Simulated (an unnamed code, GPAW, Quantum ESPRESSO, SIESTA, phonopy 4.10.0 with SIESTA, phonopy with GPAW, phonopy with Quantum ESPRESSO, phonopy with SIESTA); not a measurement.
# KNbS3 (Pm-3m): modes at Γ in several programs, part 2 of 2

Is this structure of KNbS3 (Pm-3m) stable at the zone centre, and do the programs agree?

Quantum ESPRESSO 7.5; DFT LDA, plane waves, GBRV ultrasoft pseudopotentials (first level; the others are named where they enter).

So far, highest optical zone-centre mode (no LO-TO term) (cm⁻¹): step 5 (force constants by phonopy, Quantum ESPRESSO LDA (own cell)) 353; step 8 (force constants by phonopy, GPAW LDA (own cell)) 349.

The structure was built from a prototype and need not be the compound's stable phase.

### 11. Forces on displaced atoms, SIESTA LDA SZP (own cell)

The input, forces.py:

```python
import os
import numpy as np
from ase.io import read, write
from ase.units import Rydberg
from ase.calculators.siesta import Siesta
from ase.calculators.siesta.parameters import Species
from glob import glob

def calculator(label):
    return Siesta(label='siesta', directory=label, command='mpirun -n 4 siesta < PREFIX.fdf > PREFIX.out', xc='PW92', basis_set='SZP',
                  energy_shift=0.005 * Rydberg, mesh_cutoff=800 * Rydberg, spin='non-polarized', pseudo_path=os.path.abspath('pseudo'), symlink_pseudos=True,
                  species=[Species(symbol=e, basis_set='SZP', pseudopotential=e + '.psml') for e in ['K', 'Nb', 'S']],
                  fdf_arguments={'kgrid.MonkhorstPack': ['8 0 0 0.0', '0 8 0 0.0', '0 0 8 0.0'], 'SCF.DM.Tolerance': 1e-6, 'MaxSCFIterations': 200, 'SCF.MustConverge': True,
                                 'ElectronicTemperature': '0.1 eV', 'SCF.Mixer.Weight': 0.2, 'SCF.Mixer.History': 8, 'Diag.ParallelOverK': True,
                                 'Grid.CellSampling': ['0.5 0.5 0.0', '0.5 0.0 0.5', '0.0 0.5 0.5']})

forces = []
for name in sorted(glob('POSCAR-*')):
    atoms = read(name, format='vasp')
    atoms.calc = calculator(name.replace('POSCAR', 'disp'))
    forces.append(atoms.get_forces())
    print(name, 'energy', round(atoms.get_potential_energy(), 6), 'eV  largest force', round(float(abs(forces[-1]).max()), 5), 'eV/A', flush=True)
np.save('forces.npy', np.array(forces))
```

The input, POSCAR:

```
K  Nb S 
 1.0000000000000000
     4.8108350999999976    0.0000000000000000    0.0000000000000000
     0.0000000000000000    4.8108350999999976    0.0000000000000000
     0.0000000000000000    0.0000000000000000    4.8108350999999976
 K   Nb  S  
   1   1   3
Direct
  0.0000000000000000  0.0000000000000000  0.0000000000000000
  0.5000000000000000  0.5000000000000000  0.5000000000000000
  0.5000000000000000  0.5000000000000000  0.0000000000000000
  0.5000000000000000  0.0000000000000000  0.5000000000000000
  0.0000000000000000  0.5000000000000000  0.5000000000000000
```

The input, displace.py:

```python
import phonopy
from phonopy.interface.calculator import read_crystal_structure, write_supercells_with_displacements

cell, info = read_crystal_structure('POSCAR', interface_mode='vasp')
ph = phonopy.Phonopy(cell, supercell_matrix=[1, 1, 1], primitive_matrix='P')
ph.generate_displacements(distance=0.02)
write_supercells_with_displacements('vasp', ph.supercell, ph.supercells_with_displacements)
ph.save('phonopy_disp.yaml')
print(len(ph.supercells_with_displacements), 'displaced supercells of', len(ph.supercell), 'atoms')
```

The run is started by

```console
$ python displace.py
$ python forces.py
```

Worked out from the results:

| Property | Result |
| --- | --- |
| net force left over, by displaced cell | 0, 1.40e-4, 2.00e-5 eV/Å |

The largest force components lie between 0.024 and 0.20 eV/Å.

### 12. From forces to phonons, SIESTA LDA SZP (own cell)

The input, phonons.py:

```python
import numpy as np
import phonopy

ph = phonopy.load('phonopy_disp.yaml', produce_fc=False, is_nac=False)
f = np.load('forces.npy')
ph.forces = f - f.mean(axis=1, keepdims=True)
ph.produce_force_constants()
ph.symmetrize_force_constants()
ph.run_qpoints([[0, 0, 0]])
print('THz', np.round(ph.qpoints.frequencies[0], 3))
ph.set_irreps([0, 0, 0], degeneracy_tolerance=0.05)
ph.show_irreps()
```

The run is started by

```console
$ python phonons.py
```

Worked out from the results:

```
highest optical zone-centre mode (no LO-TO term) : 381.4 cm⁻¹
lowest optical zone-centre mode                  : 75.55 cm⁻¹
```

No LO-TO term; unit eigenvectors of the mass-weighted matrix. The modes at Γ (shares of kinetic energy by element, %):

```
mode  frequency (cm⁻¹)  symmetry  K %  Nb %  S %
   1               0.0       T1u   17    41   42
   2               0.0       T1u   17    41   42
   3               0.0       T1u   17    41   42
   4              75.5       T1u   52    40    8
   5              75.5       T1u   52    40    8
   6              75.5       T1u   52    40    8
   7             122.3       T2u    0     0  100
   8             122.3       T2u    0     0  100
   9             122.3       T2u    0     0  100
  10             131.8       T1u   31    12   57
  11             131.8       T1u   31    12   57
  12             131.8       T1u   31    12   57
  13             381.4       T1u    0     7   93
  14             381.4       T1u    0     7   93
  15             381.4       T1u    0     7   93
```

The highest optical mode goes from 353 cm⁻¹ in the first level to 381 cm⁻¹, in a cell 2.3 % larger.

### 13. The two compared: Quantum ESPRESSO LDA GBRV ultrasoft 40 (own cell) and SIESTA LDA SZP (own cell)

Worked out from the results:

```
root-mean-square difference : 16.02 cm⁻¹
largest difference          : 28.09 cm⁻¹
```

Optical modes, paired by symmetry label. Frequencies side by side, by row:

```csv
q (reciprocal lattice),mode,Quantum ESPRESSO LDA GBRV ultrasoft 40 (own cell) (cm⁻¹),SIESTA LDA SZP (own cell) (cm⁻¹)
0 0 0,4,79.82,75.55
0 0 0,5,79.82,75.55
0 0 0,6,79.82,75.55
0 0 0,7,117,131.8
0 0 0,8,117,131.8
0 0 0,9,117,131.8
0 0 0,10,123.4,122.3
0 0 0,11,123.4,122.3
0 0 0,12,123.4,122.3
0 0 0,13,353.4,381.4
0 0 0,14,353.4,381.4
0 0 0,15,353.4,381.4
```

The largest difference on the solved modes is 28.1 cm⁻¹, 7.9 % of the first level's highest frequency, on a mode that goes from 353 to 381 cm⁻¹.

### 14. Forces on displaced atoms, GPAW LDA szp(dzp)

Atomic orbitals (szp(dzp)) on a grid make a smaller and less complete basis than plane waves.

This step: DFT LDA, scalar-relativistic, numerical atomic orbitals (szp(dzp)), GPAW PAW setups (GPAW 26.7.0).

The input, forces.py:

```python
import os
import numpy as np
from ase.io import read, write
from gpaw import GPAW, FermiDirac
from glob import glob
from ase.parallel import parprint, world

def calculator(label):
    return GPAW(mode='lcao', basis='szp(dzp)', h=0.14, xc='LDA', kpts={'size': (8, 8, 8), 'gamma': True},
                occupations=FermiDirac(0.1), convergence={'density': 1e-7}, maxiter=200, txt=label + '.txt')

forces = []
for name in sorted(glob('POSCAR-*')):
    atoms = read(name, format='vasp')
    atoms.calc = calculator(name.replace('POSCAR', 'disp'))
    forces.append(atoms.get_forces())
    parprint(name, 'energy', round(atoms.get_potential_energy(), 6), 'eV  largest force', round(float(abs(forces[-1]).max()), 5), 'eV/A', flush=True)
if world.rank == 0:
    np.save('forces.npy', np.array(forces))
```

The input, POSCAR:

```
K  Nb S 
 1.0000000000000000
     4.7751859999999979    0.0000000000000000    0.0000000000000000
     0.0000000000000000    4.7751859999999979    0.0000000000000000
     0.0000000000000000    0.0000000000000000    4.7751859999999979
 K   Nb  S  
   1   1   3
Direct
  0.0000000000000000  0.0000000000000000  0.0000000000000000
  0.5000000000000000  0.5000000000000000  0.5000000000000000
  0.5000000000000000  0.5000000000000000  0.0000000000000000
  0.5000000000000000  0.0000000000000000  0.5000000000000000
  0.0000000000000000  0.5000000000000000  0.5000000000000000
```

displace.py is that of step 11.

The run is started by

```console
$ python displace.py
$ mpirun -n 4 gpaw python forces.py
```

The run was cut off at its time limit.

The time allotted to this level ran out, so this level gives no phonons.

### 15. All levels side by side

Results are set side by side.

Optical modes at the zone centre, no LO-TO term. Levels:

```csv
level,volume (Å³/atom),highest (cm⁻¹),median (cm⁻¹),lowest optical (cm⁻¹),imaginary modes
Quantum ESPRESSO LDA GBRV ultrasoft 40 (own cell),21.78,353.4,120.2,79.8,0
GPAW LDA 500 (own cell),21.69,349.4,120,78.6,0
SIESTA LDA SZP (own cell),22.27,381.4,127.1,75.5,0
```

The highest mode spans 349.4 to 381.4 cm⁻¹ over the rows.

### 16. What came out

```
space group after relaxation                                                       : Pm-3m
highest and lowest optical mode, Quantum ESPRESSO LDA GBRV ultrasoft 40 (own cell) : 353 and 80 cm⁻¹
highest and lowest optical mode, GPAW LDA 500 (own cell)                           : 349 and 79 cm⁻¹
highest and lowest optical mode, SIESTA LDA SZP (own cell)                         : 381 and 76 cm⁻¹
highest optical zone-centre mode (no LO-TO term) (first level)                     : 353.4 cm⁻¹
```

**Reading.** With Quantum ESPRESSO LDA the optical modes of KNbS3 at the zone centre run from 80 to 353 cm⁻¹, so it is stable at Γ. Each in its own relaxed cell, GPAW LDA 500 misses Quantum ESPRESSO LDA GBRV ultrasoft 40 by 0.64 %, and SIESTA LDA SZP, the farthest, misses it by 4.5 % of its highest frequency (root mean square). GPAW LDA 500 (own cell) and SIESTA LDA SZP (own cell) stand 5.1 % apart by the same measure. No phonons were obtained from GPAW LDA szp(dzp). No row of the table has an imaginary mode at the zone centre; other wavevectors were not solved. These are harmonic frequencies at zero temperature: anharmonic shifts and linewidths and thermal expansion are left out. In a metal the frequencies hang on the k mesh and the smearing, most of all near Kohn anomalies. The unnamed code's run uses PAW files made for PBE under another functional. The structure is a hypothetical one, built on a prototype. The electrons are smeared by 0.1 eV in the forces, which acts like an electron temperature; in a metal or semimetal, modes can move by several per cent with it and with the k mesh.

[Host names and launcher messages were left out of these logs when they were recorded.]

[Logs are printed without paths, hosts, clocks, repeated set-up lines and the standing remarks that a program may print on its own settings, such as how far it seeks lower states.]

[Hosts, paths, dates, database ids (printed as entryN), source tags and the programs' standing remarks are cut or masked in the printed files.]
